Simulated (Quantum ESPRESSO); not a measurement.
# Simulated XPS, UPS and emission spectra of Tl

What would valence photoemission of Tl look like, and what sets its shape?

Calculated with Quantum ESPRESSO 7.5; DFT, PBE, plane waves, ultrasoft GBRV pseudopotentials, scalar-relativistic, in the first sound run; inputs show where later runs differ.

**1. Set-up**

The structure is hexagonal, space group P6_3/mmc (No. 194). Conventional cell: a = 3.509 Å, b = 3.509 Å, c = 11.266 Å, α = 90.00°, β = 90.00°, γ = 120.00°. Nearest to Tl lie 12 Tl at 3.47 to 3.51 Å. Nearest to Tl lie 12 Tl at 3.47 to 3.51 Å.

**2. The base run: self-consistent run**

First the self-consistent run; potential, DOS and bands follow from it in later steps.

scf.in reads:

```
&control
  calculation = 'scf'
  prefix = 'pes'
  outdir = './tmp'
  pseudo_dir = './pp'
  tprnfor = .true.
  tstress = .true.
/
&system
  ibrav = 0
  nat = 4
  ntyp = 1
  ecutwfc = 40.0
  ecutrho = 200.0
  occupations = 'smearing'
  nbnd = 38
  smearing = 'fd'
  degauss = 0.00367
/
&electrons
  conv_thr = 2.4e-08
  mixing_beta = 0.5
  electron_maxstep = 120
/
ATOMIC_SPECIES
Tl 204.3800 tl_pbe_v1.2.uspp.F.UPF
CELL_PARAMETERS angstrom
 3.508637578 0.000000000 0.000000000
 -1.754318789 3.038569275 0.000000000
 0.000000000 0.000000000 11.265604630
ATOMIC_POSITIONS crystal
Tl 0.666666667 0.333333333 0.750000000
Tl 0.000000000 0.000000000 0.500000000
Tl 0.333333333 0.666666667 0.250000000
Tl 0.000000000 0.000000000 0.000000000
K_POINTS automatic
12 12 4 0 0 0
```

Command:

```console
OMP_NUM_THREADS=1 mpirun -n 4 pw.x -nk 4 -in scf.in > scf.out
```

The program printed:

```text
Program PWSCF v.7.5 starts

     This program is part of the open-source Quantum ESPRESSO suite
     for quantum simulation of materials; please cite
         "P. Giannozzi et al., J. Phys.:Condens. Matter 21 395502 (2009);
         "P. Giannozzi et al., J. Phys.:Condens. Matter 29 465901 (2017);
         "P. Giannozzi et al., J. Chem. Phys. 152 154105 (2020);
          URL
     in publications or presentations arising from this work. More details at

     Parallel version (MPI & OpenMP), running on       4 processor cores
     Number of MPI processes:                 4
     Threads/MPI process:                     1

     MPI processes distributed on     1 nodes
     77788 MiB available memory on the printing compute node when the environment starts

     Current dimensions of program PWSCF are:
     Max number of different atomic species (ntypx) = 10
     Max number of k-points (npk) =  40000
     Max angular momentum in pseudopotentials (lmaxx) =  4
     Message from routine setup:
     using ibrav=0 with symmetry is DISCOURAGED, use correct ibrav instead

     K-points division:     npool     =       4
     Subspace diagonalization in iterative solution of the eigenvalue problem:
     a serial algorithm will be used

     G-vector sticks info
     --------------------
     sticks:   dense  smooth     PW     G-vecs:    dense   smooth      PW
     Sum         595     499    151                38621    27787    4685

     Using Slab Decomposition

     bravais-lattice index     =            0
     lattice parameter (alat)  =       6.6304  a.u.
     unit-cell volume          =     810.5107 (a.u.)^3
     number of atoms/cell      =            4
     number of atomic types    =            1
     number of electrons       =        52.00
     number of Kohn-Sham states=           38
     kinetic-energy cutoff     =      40.0000  Ry
     charge density cutoff     =     200.0000  Ry
     scf convergence threshold =      2.4E-08
     mixing beta               =       0.5000
     number of iterations used =            8  plain     mixing
     Exchange-correlation= SLA  PW   PBE  PBE
                           (   1   4   3   4   0   0   0)

     celldm(1)=   6.630364  celldm(2)=   0.000000  celldm(3)=   0.000000
     celldm(4)=   0.000000  celldm(5)=   0.000000  celldm(6)=   0.000000

     crystal axes: (cart. coord. in units of alat)
               a(1) = (   1.000000   0.000000   0.000000 )
               a(2) = (  -0.500000   0.866025   0.000000 )
               a(3) = (   0.000000   0.000000   3.210820 )

     reciprocal axes: (cart. coord. in units 2 pi/alat)
               b(1) = (  1.000000  0.577350 -0.000000 )
               b(2) = (  0.000000  1.154701  0.000000 )
               b(3) = (  0.000000 -0.000000  0.311447 )

     PseudoPot. # 1 for Tl read from file:
     ./pp/tl_pbe_v1.2.uspp.F.UPF
     Pseudo is Ultrasoft + core correction, Zval = 13.0
     Generated by new atomic code, or converted to UPF format
     Using radial grid of  899 points,  6 beta functions with:
                l(1) =   0
                l(2) =   0
                l(3) =   1
                l(4) =   1
                l(5) =   2
                l(6) =   2
     Q(r) pseudized with  6 coefficients,  rinner =    1.100   1.100   1.100
                                                       1.100   1.100

     atomic species   valence    mass     pseudopotential
     Tl               13.00   204.38000     Tl( 1.00)

     24 Sym. Ops., with inversion, found (12 have fractional translation)

   Cartesian axes

     site n.     atom                  positions (alat units)
         1        Tl     tau(   1) = (   0.5000000   0.2886751   2.4081152  )
         2        Tl     tau(   2) = (   0.0000000   0.0000000   1.6054101  )
         3        Tl     tau(   3) = (  -0.0000000   0.5773503   0.8027051  )
         4        Tl     tau(   4) = (   0.0000000   0.0000000   0.0000000  )

     number of k points=    57  Fermi-Dirac smearing, width (Ry)=  0.0037
                       cart. coord. in units 2pi/alat
        k(    1) = (   0.0000000   0.0000000   0.0000000), wk =   0.0034722
        k(    2) = (   0.0000000   0.0000000   0.0778617), wk =   0.0069444
        k(    3) = (   0.0000000   0.0000000  -0.1557234), wk =   0.0034722
        k(    4) = (   0.0000000   0.0962250   0.0000000), wk =   0.0208333
        k(    5) = (   0.0000000   0.0962250   0.0778617), wk =   0.0416667
        k(    6) = (   0.0000000   0.0962250  -0.1557234), wk =   0.0208333
        k(    7) = (   0.0000000   0.1924501   0.0000000), wk =   0.0208333
        k(    8) = (   0.0000000   0.1924501   0.0778617), wk =   0.0416667
        k(    9) = (   0.0000000   0.1924501  -0.1557234), wk =   0.0208333
        k(   10) = (   0.0000000   0.2886751   0.0000000), wk =   0.0208333
        k(   11) = (   0.0000000   0.2886751   0.0778617), wk =   0.0416667
        k(   12) = (   0.0000000   0.2886751  -0.1557234), wk =   0.0208333
        k(   13) = (   0.0000000   0.3849002   0.0000000), wk =   0.0208333
        k(   14) = (   0.0000000   0.3849002   0.0778617), wk =   0.0416667
        k(   15) = (   0.0000000   0.3849002  -0.1557234), wk =   0.0208333
        k(   16) = (   0.0000000   0.4811252   0.0000000), wk =   0.0208333
[...]
k(   50) = (   0.2500000   0.4330127   0.0778617), wk =   0.0416667
        k(   51) = (   0.2500000   0.4330127  -0.1557234), wk =   0.0208333
        k(   52) = (   0.2500000   0.5292377   0.0000000), wk =   0.0416667
        k(   53) = (   0.2500000   0.5292377   0.0778617), wk =   0.0833333
        k(   54) = (   0.2500000   0.5292377  -0.1557234), wk =   0.0416667
        k(   55) = (   0.3333333   0.5773503   0.0000000), wk =   0.0069444
        k(   56) = (   0.3333333   0.5773503   0.0778617), wk =   0.0138889
        k(   57) = (   0.3333333   0.5773503  -0.1557234), wk =   0.0069444

     Dense  grid:    38621 G-vectors     FFT dimensions: (  30,  30,  96)

     Smooth grid:    27787 G-vectors     FFT dimensions: (  27,  27,  90)

     Estimated max dynamical RAM per process >      88.81 MB

     Estimated total dynamical RAM >     326.95 MB

     Check: negative core charge=   -0.000007

     Initial potential from superposition of free atoms

     starting charge      51.9805, renormalised to      52.0000

     negative rho (up, down):  2.103E-01 0.000E+00
     Starting wfcs are   36 randomized atomic wfcs +    2 random wfcs

     total cpu time spent up to now is        1.1 secs

     per-process dynamical memory:    61.2 Mb

     Self-consistent Calculation

[...]
k = 0.0000 0.0000-0.1557 (  3486 PWs)   bands (ev):

    -1.6325  -1.6325  -1.4974  -1.4974  -1.4840  -1.4840  -1.4840  -1.4840
    -1.4650  -1.4650  -1.4650  -1.4650  -1.2680  -1.2680  -1.2680  -1.2680
    -1.0882  -1.0882  -1.0882  -1.0882   0.6521   0.6521   3.3504   3.3504
     9.5577   9.5577  17.2911  17.2911  18.0017  18.0017  18.0017  18.0017
    19.4097  19.4097  19.4097  19.4097  20.3646  20.3652

          k = 0.0000 0.0962 0.0000 (  3499 PWs)   bands (ev):

    -1.6458  -1.5532  -1.5510  -1.5169  -1.4986  -1.4945  -1.4836  -1.4679
    -1.4363  -1.4225  -1.4203  -1.4037  -1.3361  -1.3250  -1.2147  -1.2032
    -1.1828  -1.1656  -1.0709  -1.0412   0.4474   1.7945   1.8110   4.9488
     7.5458  13.2377  13.2520  16.3402  17.1724  17.4125  17.4383  18.3109
    18.3290  18.7984  19.8346  19.9531  20.0141  20.7098

          k = 0.0000 0.0962 0.0779 (  3489 PWs)   bands (ev):

[...]
18.5769  18.8672  19.3450  19.8454  19.9979  20.3708

          k = 0.0000 0.0962-0.1557 (  3476 PWs)   bands (ev):

[...]
18.5054  18.5054  19.4144  19.4144  20.1447  20.1447

          k = 0.0000 0.1925 0.0000 (  3481 PWs)   bands (ev):

[...]
17.5365  17.5564  19.1150  19.2903  19.9282  20.0573

          k = 0.0000 0.1925 0.0779 (  3476 PWs)   bands (ev):

[...]
16.9684  18.2368  18.8633  19.4780  19.5600  19.6356

          k = 0.0000 0.1925-0.1557 (  3470 PWs)   bands (ev):

[...]
17.8308  17.8308  18.9781  18.9781  19.3154  19.3154

          k = 0.0000 0.2887 0.0000 (  3460 PWs)   bands (ev):

[...]
16.7131  16.7336  17.9134  18.6804  19.1564  19.2818

          k = 0.0000 0.2887 0.0779 (  3464 PWs)   bands (ev):

[...]
16.2127  17.4670  18.0226  18.8450  18.8720  18.9679

          k = 0.0000 0.2887-0.1557 (  3460 PWs)   bands (ev):

[...]
17.6306  17.6306  18.2630  18.2630  18.8131  18.8131

          k = 0.0000 0.3849 0.0000 (  3452 PWs)   bands (ev):

[...]
16.0293  16.0504  16.7185  18.2552  18.5892  18.6221

          k = 0.0000 0.3849 0.0779 (  3448 PWs)   bands (ev):

[...]
15.9719  16.7998  17.1424  18.2905  18.3372  18.4601

          k = 0.0000 0.3849-0.1557 (  3450 PWs)   bands (ev):

[...]
16.9258  16.9258  17.5998  17.5998  18.4951  18.4951

          k = 0.0000 0.4811 0.0000 (  3460 PWs)   bands (ev):

[...]
15.6048  15.6651  16.5941  18.0036  18.1089  18.2331

          k = 0.0000 0.4811 0.0779 (  3467 PWs)   bands (ev):

[...]
k = 0.0000 0.4811-0.1557 (  3456 PWs)   bands (ev):

[...]
k = 0.0000-0.5774 0.0000 (  3470 PWs)   bands (ev):

[...]
k = 0.0000-0.5774 0.0779 (  3458 PWs)   bands (ev):

[...]
k = 0.0000-0.5774-0.1557 (  3456 PWs)   bands (ev):

[...]
k = 0.0833 0.1443 0.0000 (  3485 PWs)   bands (ev):

[...]
k = 0.0833 0.1443 0.0779 (  3486 PWs)   bands (ev):

[...]
k = 0.0833 0.1443-0.1557 (  3474 PWs)   bands (ev):

[...]
k = 0.0833 0.2406 0.0000 (  3462 PWs)   bands (ev):

[...]
k = 0.0833 0.2406 0.0779 (  3465 PWs)   bands (ev):

[...]
k = 0.0833 0.2406-0.1557 (  3464 PWs)   bands (ev):

[...]
k = 0.0833 0.3368-0.1557 (  3450 PWs)   bands (ev):

[...]
k = 0.0833 0.4330-0.1557 (  3462 PWs)   bands (ev):

[...]
k = 0.0833 0.5292-0.1557 (  3458 PWs)   bands (ev):

[...]
k = 0.1667 0.2887-0.1557 (  3464 PWs)   bands (ev):

[...]
k = 0.1667 0.3849-0.1557 (  3460 PWs)   bands (ev):

[...]
k = 0.1667 0.4811-0.1557 (  3464 PWs)   bands (ev):

[...]
k = 0.1667 0.5774 0.0000 (  3454 PWs)   bands (ev):

[...]
k = 0.1667 0.5774 0.0779 (  3461 PWs)   bands (ev):

[...]
k = 0.1667 0.5774-0.1557 (  3458 PWs)   bands (ev):

[...]
k = 0.2500 0.4330 0.0000 (  3459 PWs)   bands (ev):

[...]
k = 0.2500 0.4330 0.0779 (  3465 PWs)   bands (ev):

[...]
k = 0.2500 0.4330-0.1557 (  3470 PWs)   bands (ev):

[...]
k = 0.2500 0.5292 0.0000 (  3462 PWs)   bands (ev):

[...]
k = 0.2500 0.5292 0.0779 (  3455 PWs)   bands (ev):

[...]
13.3191  14.7546  15.6616  16.5133  18.3869  19.4075

          k = 0.2500 0.5292-0.1557 (  3458 PWs)   bands (ev):

[...]
14.4593  14.4593  16.0397  16.0397  18.4107  18.4107

          k = 0.3333 0.5774 0.0000 (  3459 PWs)   bands (ev):

[...]
13.0911  14.4236  14.4236  17.3640  19.4519  19.4519

          k = 0.3333 0.5774 0.0779 (  3468 PWs)   bands (ev):

    -1.6482  -1.6482  -1.5932  -1.5054  -1.5054  -1.5034  -1.3711  -1.3711
    -1.3637  -1.3287  -1.3287  -1.3020  -1.2448  -1.2448  -1.1870  -1.1870
    -1.0917  -1.0619  -1.0531  -1.0531   5.4830   5.6487   5.6487   5.7930
     9.1439   9.1439   9.4873  10.2216  10.2216  11.0297  11.8683  11.8683
    13.9271  14.9025  14.9025  16.6489  18.6033  18.6033

          k = 0.3333 0.5774-0.1557 (  3444 PWs)   bands (ev):

    -1.6658  -1.6658  -1.5558  -1.5558  -1.4281  -1.4281  -1.4146  -1.4146
    -1.3414  -1.3414  -1.3248  -1.3248  -1.2423  -1.2423  -1.2077  -1.2077
    -1.0768  -1.0768  -1.0370  -1.0370   5.6257   5.6257   5.6527   5.6527
     8.9977   8.9977  10.1354  10.1354  10.9332  10.9332  11.1114  11.1114
    15.2925  15.2925  15.3925  15.3925  17.9465  17.9465

     the Fermi energy is    10.0462 ev

!    total energy              =    -579.84975457 Ry
     estimated scf accuracy    <          5.5E-10 Ry
     smearing contrib. (-TS)   =      -0.00168997 Ry
     internal energy E=F+TS    =    -579.84806460 Ry

     The total energy is F=E-TS. E is the sum of the following terms:
     one-electron contribution =     -85.78703484 Ry
     hartree contribution      =      86.69780799 Ry
     xc contribution           =    -248.36015341 Ry
     ewald contribution        =    -332.39868434 Ry

     convergence has been achieved in   8 iterations

     negative rho (up, down):  2.148E-01 0.000E+00

     Forces acting on atoms (cartesian axes, Ry/au):

     atom    1 type  1   force =    -0.00000000   -0.00000000    0.00000000
     atom    2 type  1   force =    -0.00000000    0.00000000    0.00000000
     atom    3 type  1   force =     0.00000000    0.00000000   -0.00000000
     atom    4 type  1   force =     0.00000000    0.00000000    0.00000000

     Total force =     0.000000     Total SCF correction =     0.000000

     Computing stress (Cartesian axis) and pressure

     negative rho (up, down):  2.148E-01 0.000E+00
          total   stress  (Ry/bohr**3)                   (kbar)     P=       -3.67
  -0.00002936   0.00000000   0.00000000           -4.32        0.00        0.00
   0.00000000  -0.00002936   0.00000000            0.00       -4.32        0.00
   0.00000000   0.00000000  -0.00001619            0.00        0.00       -2.38

     XML data file, charge density, pseudopotentials, collected wavefunctions

     Called by init_run:

     Called by electrons:

     Called by c_bands:

     Called by *egterg:

     Called by h_psi:
                                        0.00s GPU  (     772 calls)

     General routines

     Parallel routines

=------------------------------------------------------------------------------=
   JOB DONE.
=------------------------------------------------------------------------------=
```

Wall time 33 s (4 MPI ranks of Arm Neoverse V2, shared host); 2.2 min of CPU time.

This step gave:

```yaml
free_energy: -7889.2578 eV
fermi_energy: 10.05 eV
pressure: -0.367 GPa
```

The run ends at a pressure of -0.37 GPa.

(Part 1 of 16 ends here.)

[Logs are printed without paths, hosts, clocks, repeated set-up lines and the standing remarks that a program may print on its own settings, such as how far it seeks lower states.]

[Hosts, paths, dates, database ids (printed as entryN), source tags and the programs' standing remarks are cut or masked in the printed files.]

[Maps of the electrostatic potential energy from the unnamed code leave out the sawtooth potential of an applied field or a dipole correction, so their vacuum need not be flat; work functions include it.]

[Peak lists hold at most the 14 tallest peaks of each spectrum; further lines can be left out.]
